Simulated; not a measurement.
## OH on Li(110): change of the work function

How does OH on the hollow site change the work function of Li(110) as the layer fills?

Calculated with an electronic-structure code; plane-wave DFT, LDA, built-in PAW.

**1. Starting point**

The cell holds 4 atoms: 4 Li. Its edges and angles: a = 3.022 Å, b = 3.022 Å, c = 25.403 Å, α = 90.0°, β = 90.0°, γ = 70.5°. Vacuum lies along c.

**2. The clean slab**

The bare slab comes first, as the zero from which every change is counted. The two lowest layers are held at bulk places and the upper ones relax. The dipole correction removes the false field that a one-sided slab makes across the periodic vacuum, so each face gets a flat vacuum level of its own.

File input.yaml:

```yaml
crystal:
  lattice:
    - [2.4678026663, -1.745, 0.0]
    - [2.4678026663, 1.745, 0.0]
    - [0.0, 0.0, 25.403407999]
  atoms:
    - { symbol: Li, position: [0.0, 0.0, 0.3542831734] }
    - { symbol: Li, position: [0.5, 0.5, 0.4514277245] }
    - { symbol: Li, position: [0.0, 0.0, 0.5485722755] }
    - { symbol: Li, position: [0.5, 0.5, 0.6457168266] }
kpoints:
  mp_grid: { grid: [11, 11, 1] }
hamiltonian:
  xc: lda
scf:
  occupations: { method: fermi_dirac, width: 0.1 }
  convergence: { dr2_threshold: 1.0e-08 }
efield:
  axis: 3
  dipole_correction: true
  ramp_position: 0.97
  ramp_width: 0.06
relax:
  f_tol: 0.02
  max_steps: 60
  constraints: [{ sites: [0, 1] }]
output:
  write_potential: true
  write_density: true
  volumetric_format: npy
```

Command:

```sh
dft run input.yaml --threads 4 --pin off --max-ram 6144MiB --backend cpu --events-out ev --progress --plain --runs-dir out
```

Numbers of over 12 decimals in the logs are rounded to 6 here.

The log of the run:

```text
Engine: dft, aarch64-unknown-linux-gnu
Pseudopotentials: kind: paw
Pseudopotential: Li, paw, valence charge 3, recommended cutoff 420 eV (normal), Li.paw
Functional definition: SPW92
  exchange = slater_x
  correlation = pw_c
Crystal: 4 atoms, lattice volume = 218.790 Å³
Basis set: ecut = 420 eV, 4225 PW (Γ)
Bands: 10, of which v1, the nominal top of the filled ones, is band 6 counted from 1 (5 counted from 0)
Symmetry: 4 space group operations
k-points: 36 of 121
Non-local potential: Li, projectors of the file, l = 0: 3, l = 1: 2, l = 2: 1
PAW form: soft (Blöchl's): semilocal exchange-correlation on the pseudo side does not see the compensation charge
PAW one-centre angular grid: Li, 110 points (default); XC on 64 Gauss nodes
Initial density: superposition of atomic densities (neutral atoms: chi_scale 0, normalization atom), corrected by the library's trained network
Initial wavefunctions: pseudopotential atomic-orbital guess
Functional: x = slater, c = lda
SCF iter   1: F=—  HF=-806.003703 eV  |F-HF|=—  |Δ(HF+E_count)|=         —  Δρ=2.70e-3  dr2=4.87e-3  ethr=1.77e-3  p=0.000 e·Å  D=1.60e-14 V/Å  ΔV_dip=-0.00 eV  dr2_dipole=2.25e-9  V_vac-E_F(+/−)=3.28/3.28 eV  ⟨swp⟩=6.2  Hψ=2562  notcnv=0
efield: sawtooth ramp at fractional position 0.9700 (set: `efield.ramp_position`, or a place that a band, a saddle search or an elastic batch's reference lends), width 0.0600; the density the first Hamiltonian is built on has a dipole p = 0.000 e·Å; the dipole correction subtracts the counter field D = 1.60e-14 V/Å, which shifts the + side's vacuum level by -0.00 eV against the − side's; the planar-averaged density in the ramp window peaks in size at 8.6e-6 e/Å³
preconditioner: auto → LDOS  [metal: Δε(μ)=0.019 eV  Ē_g=3.325 eV  σ=0.100 eV  W_gap=0.05  n_scr=12 (ndim 8)  ℏωp=5.0 eV  f_vac=0.513  D(μ)=2.15/eV (n_scr^D=10)  β→1.0]
SCF iter   2: F=—  HF=-805.987062 eV  |F-HF|=—  |Δ(HF+E_count)|=   1.66e-2  Δρ=6.19e-4  dr2=3.30e-4  ethr=4.06e-5  p=0.000 e·Å  D=4.26e-7 V/Å  ΔV_dip=-0.00 eV  dr2_dipole=2.11e-9  V_vac-E_F(+/−)=3.36/3.36 eV  ⟨swp⟩=2.0  Hψ=992  notcnv=0
SCF iter   3: F=—  HF=-805.986076 eV  |F-HF|=—  |Δ(HF+E_count)|=   9.86e-4  Δρ=4.32e-5  dr2=1.69e-5  ethr=2.75e-6  p=0.000 e·Å  D=3.81e-7 V/Å  ΔV_dip=-0.00 eV  dr2_dipole=1.39e-10  V_vac-E_F(+/−)=3.36/3.36 eV  ⟨swp⟩=2.0  Hψ=581  notcnv=0
SCF iter   4: F=—  HF=-805.986082 eV  |F-HF|=—  |Δ(HF+E_count)|=   5.25e-6  Δρ=1.03e-5  dr2=1.30e-6  ethr=1.41e-7  p=0.000 e·Å  D=2.26e-7 V/Å  ΔV_dip=-0.00 eV  dr2_dipole=6.97e-12  V_vac-E_F(+/−)=3.37/3.37 eV  ⟨swp⟩=1.5  Hψ=383  notcnv=0
SCF iter   5: F=—  HF=-805.986076 eV  |F-HF|=—  |Δ(HF+E_count)|=   5.56e-6  Δρ=2.13e-6  dr2=2.63e-8  ethr=1.08e-8  p=0.000 e·Å  D=1.54e-8 V/Å  ΔV_dip=-0.00 eV  dr2_dipole=2.81e-13  V_vac-E_F(+/−)=3.38/3.38 eV  ⟨swp⟩=1.7  Hψ=403  notcnv=0
SCF iter   6: F=-805.986076 eV  HF=-805.986076 eV  |F-HF|=3.38e-9  |Δ(HF+E_count)|=   7.42e-8  Δρ=4.31e-7  dr2=6.88e-10  ethr=8.33e-11  p=-0.000 e·Å  D=-8.32e-9 V/Å  ΔV_dip=0.00 eV  dr2_dipole=2.37e-14  V_vac-E_F(+/−)=3.38/3.38 eV  ⟨swp⟩=6.7  Hψ=1668  notcnv=0
SCF 1 converged in 6 iterations: F = -805.986076 eV  dr2 = 6.88e-10
  greatest PAW one-centre occupation: 1.000 electrons in one spin orbital (limit 2), on the Li atom at site 2 (counted from 0), in its partial waves of l = 0
relax step   1: F+E_penalty+E_count = -805.98607617 eV  Δ(F+E_penalty+E_count) = +0.000e0 eV  max|allowed force component| = 1.407e-1 eV/Å  Δτ_max = 0.0000 Å  (6 SCF iters, accepted)
Initial density: handed on by an earlier stage of this run
Initial wavefunctions: those handed on with the density
iter 1 solved again at ethr=1.09e-3 eV; its pass at ethr=3.10e-3 eV (dr2=1.31e-1 eV) is discarded
SCF iter   1: F=—  HF=-806.015083 eV  |F-HF|=—  |Δ(HF+E_count)|=         —  Δρ=2.07e-3  dr2=1.11e-1  ethr=1.09e-3  p=-0.000 e·Å  D=-3.09e-7 V/Å  ΔV_dip=0.00 eV  dr2_dipole=3.44e-3  V_vac-E_F(+/−)=3.41/3.41 eV  ⟨swp⟩=1.0  Hψ=2236  notcnv=0
efield: sawtooth ramp at fractional position 0.9700 (set: `efield.ramp_position`, or a place that a band, a saddle search or an elastic batch's reference lends), width 0.0600; the density the first Hamiltonian is built on has a dipole p = -0.000 e·Å; the dipole correction subtracts the counter field D = -3.09e-7 V/Å, which shifts the + side's vacuum level by +0.00 eV against the − side's; the planar-averaged density in the ramp window peaks in size at 2.4e-6 e/Å³
preconditioner: auto → LDOS  [metal: Δε(μ)=0.036 eV  Ē_g=3.390 eV  σ=0.100 eV  W_gap=0.09  n_scr=12 (ndim 8)  ℏωp=5.0 eV  f_vac=0.518  D(μ)=2.11/eV (n_scr^D=10)  β→1.0]
SCF iter   2: F=—  HF=-806.002639 eV  |F-HF|=—  |Δ(HF+E_count)|=   1.24e-2  Δρ=6.37e-4  dr2=1.82e-3  ethr=9.25e-4  p=0.006 e·Å  D=5.00e-3 V/Å  ΔV_dip=-0.13 eV  dr2_dipole=8.98e-5  V_vac-E_F(+/−)=3.25/3.38 eV  ⟨swp⟩=2.2  Hψ=440  notcnv=0
SCF iter   3: F=—  HF=-806.003324 eV  |F-HF|=—  |Δ(HF+E_count)|=   6.85e-4  Δρ=1.29e-4  dr2=1.69e-4  ethr=1.52e-5  p=0.004 e·Å  D=3.13e-3 V/Å  ΔV_dip=-0.08 eV  dr2_dipole=3.93e-6  V_vac-E_F(+/−)=3.30/3.38 eV  ⟨swp⟩=2.0  Hψ=524  notcnv=0
SCF iter   4: F=—  HF=-806.003327 eV  |F-HF|=—  |Δ(HF+E_count)|=   3.26e-6  Δρ=3.35e-5  dr2=8.20e-6  ethr=1.41e-6  p=0.003 e·Å  D=2.76e-3 V/Å  ΔV_dip=-0.07 eV  dr2_dipole=6.11e-8  V_vac-E_F(+/−)=3.31/3.38 eV  ⟨swp⟩=1.1  Hψ=372  notcnv=0
SCF iter   5: F=—  HF=-806.003324 eV  |F-HF|=—  |Δ(HF+E_count)|=   3.67e-6  Δρ=6.12e-6  dr2=4.52e-7  ethr=6.84e-8  p=0.003 e·Å  D=2.56e-3 V/Å  ΔV_dip=-0.07 eV  dr2_dipole=6.61e-9  V_vac-E_F(+/−)=3.32/3.38 eV  ⟨swp⟩=1.6  Hψ=416  notcnv=0
SCF iter   6: F=—  HF=-806.003324 eV  |F-HF|=—  |Δ(HF+E_count)|=   6.99e-8  Δρ=1.94e-6  dr2=5.66e-8  ethr=3.76e-9  p=0.003 e·Å  D=2.51e-3 V/Å  ΔV_dip=-0.06 eV  dr2_dipole=3.59e-10  V_vac-E_F(+/−)=3.32/3.38 eV  ⟨swp⟩=1.1  Hψ=366  notcnv=0
SCF iter   7: F=-806.003324 eV  HF=-806.003324 eV  |F-HF|=6.46e-10  |Δ(HF+E_count)|=   1.49e-8  Δρ=3.10e-7  dr2=7.27e-10  ethr=8.33e-11  p=0.003 e·Å  D=2.48e-3 V/Å  ΔV_dip=-0.06 eV  dr2_dipole=4.45e-11  V_vac-E_F(+/−)=3.32/3.38 eV  ⟨swp⟩=6.7  Hψ=1668  notcnv=0
SCF 2 converged in 7 iterations: F = -806.003324 eV  dr2 = 7.27e-10
  Residual-converged pass: ⟨swp⟩=1.0  Hψ=505  notcnv=0  max |occ|·‖R‖ = 6.9e-9 eV (tolerance 1.0e-8 eV)  dr2=7.27e-10  dr2_onsite=4.52e-12  max |Δocc| = 5.6e-13
relax step   2: F+E_penalty+E_count = -806.00332362 eV  Δ(F+E_penalty+E_count) = -1.725e-2 eV  max|allowed force component| = 4.950e-2 eV/Å  Δτ_max = 0.1903 Å  (7 SCF iters, accepted)
iter 1 solved again at ethr=1.39e-3 eV; its pass at ethr=3.10e-3 eV (dr2=1.67e-1 eV) is discarded
SCF iter   1: F=—  HF=-806.020501 eV  |F-HF|=—  |Δ(HF+E_count)|=         —  Δρ=2.16e-3  dr2=1.66e-1  ethr=1.39e-3  p=0.003 e·Å  D=2.48e-3 V/Å  ΔV_dip=-0.06 eV  dr2_dipole=1.60e-2  V_vac-E_F(+/−)=3.35/3.42 eV  ⟨swp⟩=1.0  Hψ=2234  notcnv=0
efield: sawtooth ramp at fractional position 0.9700 (set: `efield.ramp_position`, or a place that a band, a saddle search or an elastic batch's reference lends), width 0.0600; the density the first Hamiltonian is built on has a dipole p = 0.003 e·Å; the dipole correction subtracts the counter field D = 2.48e-3 V/Å, which shifts the + side's vacuum level by -0.06 eV against the − side's; the planar-averaged density in the ramp window peaks in size at 1.3e-6 e/Å³
preconditioner: auto → LDOS  [metal: Δε(μ)=0.043 eV  Ē_g=3.411 eV  σ=0.100 eV  W_gap=0.11  n_scr=12 (ndim 8)  ℏωp=5.0 eV  f_vac=0.526  D(μ)=2.18/eV (n_scr^D=10)  β→1.0]
SCF iter   2: F=—  HF=-806.006616 eV  |F-HF|=—  |Δ(HF+E_count)|=   1.39e-2  Δρ=6.18e-4  dr2=1.93e-3  ethr=1.39e-3  p=0.008 e·Å  D=6.92e-3 V/Å  ΔV_dip=-0.18 eV  dr2_dipole=7.42e-5  V_vac-E_F(+/−)=3.21/3.39 eV  ⟨swp⟩=1.9  Hψ=410  notcnv=0
SCF iter   3: F=—  HF=-806.007053 eV  |F-HF|=—  |Δ(HF+E_count)|=   4.37e-4  Δρ=1.46e-4  dr2=2.37e-4  ethr=1.61e-5  p=0.006 e·Å  D=4.63e-3 V/Å  ΔV_dip=-0.12 eV  dr2_dipole=6.51e-7  V_vac-E_F(+/−)=3.27/3.39 eV  ⟨swp⟩=1.6  Hψ=545  notcnv=0
SCF iter   4: F=—  HF=-806.007058 eV  |F-HF|=—  |Δ(HF+E_count)|=   5.49e-6  Δρ=4.27e-5  dr2=1.77e-5  ethr=1.98e-6  p=0.005 e·Å  D=3.95e-3 V/Å  ΔV_dip=-0.10 eV  dr2_dipole=2.41e-8  V_vac-E_F(+/−)=3.29/3.39 eV  ⟨swp⟩=1.0  Hψ=360  notcnv=0
SCF iter   5: F=—  HF=-806.007058 eV  |F-HF|=—  |Δ(HF+E_count)|=   1.09e-8  Δρ=8.42e-6  dr2=7.94e-7  ethr=1.47e-7  p=0.004 e·Å  D=3.54e-3 V/Å  ΔV_dip=-0.09 eV  dr2_dipole=1.11e-9  V_vac-E_F(+/−)=3.30/3.39 eV  ⟨swp⟩=1.4  Hψ=386  notcnv=0
SCF iter   6: F=—  HF=-806.007055 eV  |F-HF|=—  |Δ(HF+E_count)|=   3.45e-6  Δρ=2.20e-6  dr2=7.32e-8  ethr=6.62e-9  p=0.004 e·Å  D=3.44e-3 V/Å  ΔV_dip=-0.09 eV  dr2_dipole=8.40e-10  V_vac-E_F(+/−)=3.30/3.39 eV  ⟨swp⟩=1.4  Hψ=390  notcnv=0
SCF iter   7: F=-806.007055 eV  HF=-806.007055 eV  |F-HF|=1.14e-9  |Δ(HF+E_count)|=   2.35e-8  Δρ=3.64e-7  dr2=8.84e-10  ethr=8.33e-11  p=0.004 e·Å  D=3.40e-3 V/Å  ΔV_dip=-0.09 eV  dr2_dipole=1.59e-11  V_vac-E_F(+/−)=3.30/3.39 eV  ⟨swp⟩=6.9  Hψ=1639  notcnv=0
SCF 3 converged in 7 iterations: F = -806.007055 eV  dr2 = 8.84e-10
relax step   3: F+E_penalty+E_count = -806.00705494 eV  Δ(F+E_penalty+E_count) = -3.731e-3 eV  max|allowed force component| = 9.968e-3 eV/Å  Δτ_max = 0.1708 Å  (7 SCF iters, accepted)
SCF iter   1: F=—  HF=-806.007566 eV  |F-HF|=—  |Δ(HF+E_count)|=         —  Δρ=3.55e-4  dr2=5.11e-3  ethr=3.33e-4  p=0.004 e·Å  D=3.40e-3 V/Å  ΔV_dip=-0.09 eV  dr2_dipole=6.40e-4  V_vac-E_F(+/−)=3.30/3.39 eV  ⟨swp⟩=2.1  Hψ=1131  notcnv=0
efield: sawtooth ramp at fractional position 0.9700 (set: `efield.ramp_position`, or a place that a band, a saddle search or an elastic batch's reference lends), width 0.0600; the density the first Hamiltonian is built on has a dipole p = 0.004 e·Å; the dipole correction subtracts the counter field D = 3.40e-3 V/Å, which shifts the + side's vacuum level by -0.09 eV against the − side's; the planar-averaged density in the ramp window peaks in size at 1.3e-6 e/Å³
preconditioner: auto → LDOS  [metal: Δε(μ)=0.035 eV  Ē_g=3.368 eV  σ=0.100 eV  W_gap=0.09  n_scr=12 (ndim 8)  ℏωp=5.0 eV  f_vac=0.522  D(μ)=2.12/eV (n_scr^D=10)  β→1.0]
SCF iter   2: F=—  HF=-806.007176 eV  |F-HF|=—  |Δ(HF+E_count)|=   3.91e-4  Δρ=9.81e-5  dr2=1.70e-4  ethr=4.26e-5  p=0.004 e·Å  D=3.02e-3 V/Å  ΔV_dip=-0.08 eV  dr2_dipole=4.46e-5  V_vac-E_F(+/−)=3.31/3.39 eV  ⟨swp⟩=1.0  Hψ=648  notcnv=0
SCF iter   3: F=—  HF=-806.007184 eV  |F-HF|=—  |Δ(HF+E_count)|=   8.10e-6  Δρ=2.35e-5  dr2=9.17e-6  ethr=1.42e-6  p=0.004 e·Å  D=3.20e-3 V/Å  ΔV_dip=-0.08 eV  dr2_dipole=4.03e-7  V_vac-E_F(+/−)=3.31/3.39 eV  ⟨swp⟩=1.0  Hψ=360  notcnv=0
SCF iter   4: F=—  HF=-806.007180 eV  |F-HF|=—  |Δ(HF+E_count)|=   3.47e-6  Δρ=4.95e-6  dr2=2.14e-7  ethr=7.64e-8  p=0.004 e·Å  D=3.31e-3 V/Å  ΔV_dip=-0.08 eV  dr2_dipole=4.67e-8  V_vac-E_F(+/−)=3.30/3.39 eV  ⟨swp⟩=1.3  Hψ=378  notcnv=0
SCF iter   5: F=—  HF=-806.007180 eV  |F-HF|=—  |Δ(HF+E_count)|=   3.20e-8  Δρ=1.40e-6  dr2=2.62e-8  ethr=8.33e-11  p=0.004 e·Å  D=3.38e-3 V/Å  ΔV_dip=-0.09 eV  dr2_dipole=1.32e-9  V_vac-E_F(+/−)=3.30/3.39 eV  ⟨swp⟩=7.5  Hψ=1736  notcnv=0
SCF iter   6: F=-806.007180 eV  HF=-806.007180 eV  |F-HF|=1.20e-9  |Δ(HF+E_count)|=   1.13e-8  Δρ=3.01e-7  dr2=7.99e-10  ethr=8.33e-11  p=0.004 e·Å  D=3.40e-3 V/Å  ΔV_dip=-0.09 eV  dr2_dipole=3.54e-11  V_vac-E_F(+/−)=3.30/3.39 eV  ⟨swp⟩=6.3  Hψ=1586  notcnv=0
SCF 4 converged in 6 iterations: F = -806.007180 eV  dr2 = 7.99e-10
relax step   4: F+E_penalty+E_count = -806.00718045 eV  Δ(F+E_penalty+E_count) = -1.255e-4 eV  max|allowed force component| = 2.815e-3 eV/Å  Δτ_max = 0.0229 Å  (6 SCF iters, accepted)
NSCF: frozen V_eff on 36 k-points
the band table was solved once a step of the walk had ended and its energy, with any forces and stress, was formed, with the checks that follow a solve (3256 applications of the Hamiltonian). They found nothing against the state; the energy, forces and stress were not computed again (output.eigenvalues in the input reference)
SCF converged after 6 iterations
Free energy (F): -806.007180 eV
Harris-Foulkes:  -806.007180 eV  (|F-HF|=1.20e-9)
Internal energy: -805.936944 eV  (E = F + TS)
E sigma→0 (E₀):  -805.972062 eV
Entropy (-TS):   -0.070236 eV (-17.559 meV/atom)
Fermi energy:    -1.637487 eV
Dipole field:    D = 0.003394 V/Å  (p = 0.004104 e·Å, saw-weighted, corrected)
Work function:   Φ+ = 3.3015 eV   Φ− = 3.3877 eV
Levels:          The Fermi level and band energies are counted from a zero that moves with the ramp; work functions are not
--- Per-component energies (eV) ---
  E_band       = -391.710762
  E_kinetic    = 83.899695
  E_local      = -3124.953438  (includes V_loc(G=0)·N_el)
  E_nonlocal   = -132.412771
  E_hartree    = 1438.613086
  E_xc         = -38.566534
  E_vxc        = -50.254765  (∫ρ·V_xc dr)
  E_paw        = -73.824467  (= ΣΔE_a)
  E_vpaw       = -45.220024  (= ΣTr[D̂ρ^β])
  E_aug_tail   = 0.000044  (compensation charges beyond the density's cutoff)
  E_efield     = 0.000007  (sawtooth field / dipole correction)
  E_vefield    = 0.004692  (∫n·V_field dr)
  E_ewald      = 1041.307434
  E_smearing   = -0.070236  (= −TS)
  E_closure    = 0.000000  (closes the sum)
  Σ components = -806.007180   (vs F -806.007180, Δ=0.00e0)
--- Forces (eV/Å), atoms counted from 1 ---
  atom   1  Li     0.00000000     0.00000000     0.14023638
  atom   2  Li     0.00000000     0.00000000    -0.13893976
  atom   3  Li     0.00000000     0.00000000    -0.00281477
  atom   4  Li     0.00000000     0.00000000     0.00152285
  max |Σ_I F_I| component: 4.71e-6 eV/Å
--- Band table (eV; the first three rows and the last of 36) ---
  k-point 0: bands = ["-47.7835", "-47.6960", "-47.3117", "-47.2138", "-4.9801", "-4.3529", "-3.2596", "-1.9765", "-1.2407", "1.2908"]
  k-point 1: bands = ["-47.7828", "-47.6953", "-47.3109", "-47.2131", "-4.8682", "-4.2400", "-3.1439", "-1.8462", "-1.0905", "1.4166"]
  k-point 2: bands = ["-47.7810", "-47.6934", "-47.3089", "-47.2113", "-4.5324", "-3.9030", "-2.8022", "-1.4650", "-0.6405", "1.7587"]
  k-point 35: bands = ["-47.7688", "-47.6811", "-47.2965", "-47.1990", "-1.2459", "-0.4774", "0.8482", "1.5196", "1.8343", "2.3782"]
--- Relaxed structure (4 steps of the walk, 4 accepted, 0 SCFs on fresh bases) ---
  F+E_penalty+E_count = -806.00718045 eV   max|allowed force component| = 2.815e-3 eV/Å
  atoms:
    - { symbol: Li, position: [0.0, 0.0, 0.354283] }
    - { symbol: Li, position: [0.5, 0.5, 0.451428] }
    - { symbol: Li, position: [0.0, 0.0, 0.543804] }
    - { symbol: Li, position: [0.5, 0.5, 0.632401] }
```

The job ended after 15 s (4 threads of Arm Neoverse N1, shared host; peak memory 0.43 GiB; 43 s of CPU time).

The steps of the relaxation:

| step | energy less that of the first step (eV) | largest force component (eV/Å) |
| --- | --- | --- |
| 1 | 0.0000 | 0.1407 |
| 2 | -0.0172 | 0.0495 |
| 3 | -0.0210 | 0.0100 |
| 4 | -0.0211 | 0.0028 |

Forces are held to the 4 operations that the run works with; a distortion that breaks them can't arise in this run.

The atoms that moved most (Å):

| atom | dx | dy | dz | length |
| --- | --- | --- | --- | --- |
| Li4 | 0.000 | 0.000 | -0.338 | 0.338 |
| Li3 | 0.000 | 0.000 | -0.121 | 0.121 |

The relaxed structure:

```xyz
4
Lattice="2.4678 -1.7450 0.0000 2.4678 1.7450 0.0000 0.0000 0.0000 25.4034" Properties=species:S:1:pos:R:3
Li    0.0000    0.0000    9.0000
Li    2.4678    0.0000   11.4678
Li    0.0000    0.0000   13.8145
Li    2.4678    0.0000   16.0651
```

This step gave:

```yaml
energy_at_zero_smearing: -805.9721 eV
work_function_upper_face: 3.302 eV
work_function_lower_face: 3.388 eV
dipole_along_the_normal: 0.004104 e·Å
step_between_the_vacuum_levels: -0.08622 eV
```

Running mean over 2.468 Å of the planar mean; the ramp of the sawtooth is left out. Table of electron's electrostatic potential energy less the Fermi level by z:

| z (Å) | electron's electrostatic potential energy less the Fermi level (eV) |
| --- | --- |
| 3.0 | 3.39 |
| 3.5 | 3.39 |
| 4.0 | 3.39 |
| 4.5 | 3.38 |
| 5.0 | 3.37 |
| 5.5 | 3.34 |
| 6.0 | 3.26 |
| 6.5 | 3.07 |
| 7.0 | 2.63 |
| 7.5 | 1.66 |
| 8.0 | 0.206 |
| 8.5 | -0.638 |
| 9.0 | -0.795 |
| 9.5 | -0.702 |
| 10.0 | -0.580 |
| 10.5 | -0.515 |
| 11.0 | -0.505 |
| 11.5 | -0.539 |
| 12.0 | -0.631 |
| 12.5 | -0.802 |
| 13.0 | -0.718 |
| 13.5 | -0.556 |
| 14.0 | -0.584 |
| 14.5 | -0.860 |
| 15.0 | -1.12 |
| 15.5 | -0.942 |
| 16.0 | -0.831 |
| 16.5 | -0.663 |
| 17.0 | 0.0582 |
| 17.5 | 1.46 |
| 18.0 | 2.50 |
| 18.5 | 2.96 |
| 19.0 | 3.16 |
| 19.5 | 3.25 |
| 20.0 | 3.28 |
| 20.5 | 3.29 |
| 21.0 | 3.30 |
| 21.5 | 3.30 |
| 22.0 | 3.30 |

The relaxation took 4 steps and lowered the energy by 0.021 eV; the largest force on the free atoms ends at 0.0028 eV/Å.

The work function of the upper face is 3.30 eV.

[end of part 1 of 6]

[Logs are printed without paths, hosts, clocks, repeated set-up lines and the standing remarks that a program may print on its own settings, such as how far it seeks lower states.]

[Hosts, paths, dates, database ids (printed as entryN), source tags and the programs' standing remarks are cut or masked in the printed files.]

[Maps of the electrostatic potential energy from the program leave out the sawtooth potential of an applied field or a dipole correction, so their vacuum need not be flat; planar profiles and work functions include it.]
